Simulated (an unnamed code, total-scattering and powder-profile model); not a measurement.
# A powder scan of GeCBr

Simulated profile: kinematic lines, pseudo-Voigt shape with a Gaussian part from the instrument and a Lorentzian part 0.9λ/(D cos θ) + 4ε tan θ from the sample; no absorption or asymmetry.

Set-up: Cu Kα1 X-rays, λ = 1.5406 Å; 5° to 65° in steps of 0.02°; instrument width H² = U tan²θ + V tan θ + W with U = 0.0201, V = -0.00412, W = 0.00962 deg²; strongest peak 100000 counts, Poisson noise, background 0.5 % of it at low angle. The phase is pure GeCBr. A made-up structure: cell and coordinates come from a r2SCAN relaxation of a made-up starting structure. Peaks picked from the smoothed scan:

```
2θ (°)  height  FWHM (°)
 9.816    40.6     0.102
19.704     2.8     0.106
25.060   100.0     0.106
28.119     2.9     0.111
29.743     7.3     0.108
33.064    68.1     0.110
35.205     0.8     0.118
36.634    34.8     0.113
37.928     4.9     0.115
40.092    15.5     0.156
40.664    10.7     0.113
46.724    35.2     0.146
46.999    14.6     0.107
48.135     0.9     0.122
48.513     1.4     0.122
50.648     6.3     0.126
54.094     8.4     0.128
54.342     3.0     0.102
55.675     0.6     0.130
56.323     3.6     0.130
56.615     1.5     0.119
57.954     1.1     0.130
58.663    18.5     0.132
60.510    11.1     0.135
62.959     1.1     0.113
63.439     6.7     0.157
```

Picked widths are read at half the prominence, so those of peaks with close neighbours or at the end of the range are artefacts.

Q: What cell do the peaks give, and how far can it be trusted?

On orthorhombic axes (1/d² = h²/a² + k²/b² + l²/c²) the peaks free of neighbours at other d are 9.816° = 001, 19.704° = 002, 25.060° = 011, 28.119° = 101, 29.743° = 003, 33.064° = 102, 36.634° = 111, 37.928° = 013, 40.664° = 112, 46.999° = 020, 50.648° = 005, 56.323° = 015, 58.663° = 122, 60.510° = 211. Least squares on the picked positions gives a = 3.3879 Å, b = 3.8636 Å, c = 9.0040 Å, r.m.s. 0.0012° in 2θ. The other picked peaks are weak, overlap or lie at the end of the range, and are left out of the fit.

The simulation used a = 3.3880 Å, b = 3.8636 Å, c = 9.0041 Å in Pmmn, with microstrain 0.0002; 34 lines above 0.2 % of the strongest lie in the range and 26 maxima were picked. The fitted edges miss the true ones by up to 0.0001 Å.

In the true structure no condition holds for general hkl: the lattice is primitive. Further conditions: hk0: h+k=2n (conditions on zones mark glide planes, those on rows screw axes). Absences alone leave P2_1mn, Pm2_1n and Pmmn; intensities must choose among them.

Run time: 57 s on 4 threads of Arm Neoverse V2, shared host (unnamed code, cell relaxation, r2SCAN, GeCBr, 6 atoms, k-mesh 8×6×4, cutoff 500 eV).

[Logs are printed without paths, hosts, clocks, repeated set-up lines and the standing remarks that a program may print on its own settings, such as how far it seeks lower states.]

[A formula made up here can match a known compound.]
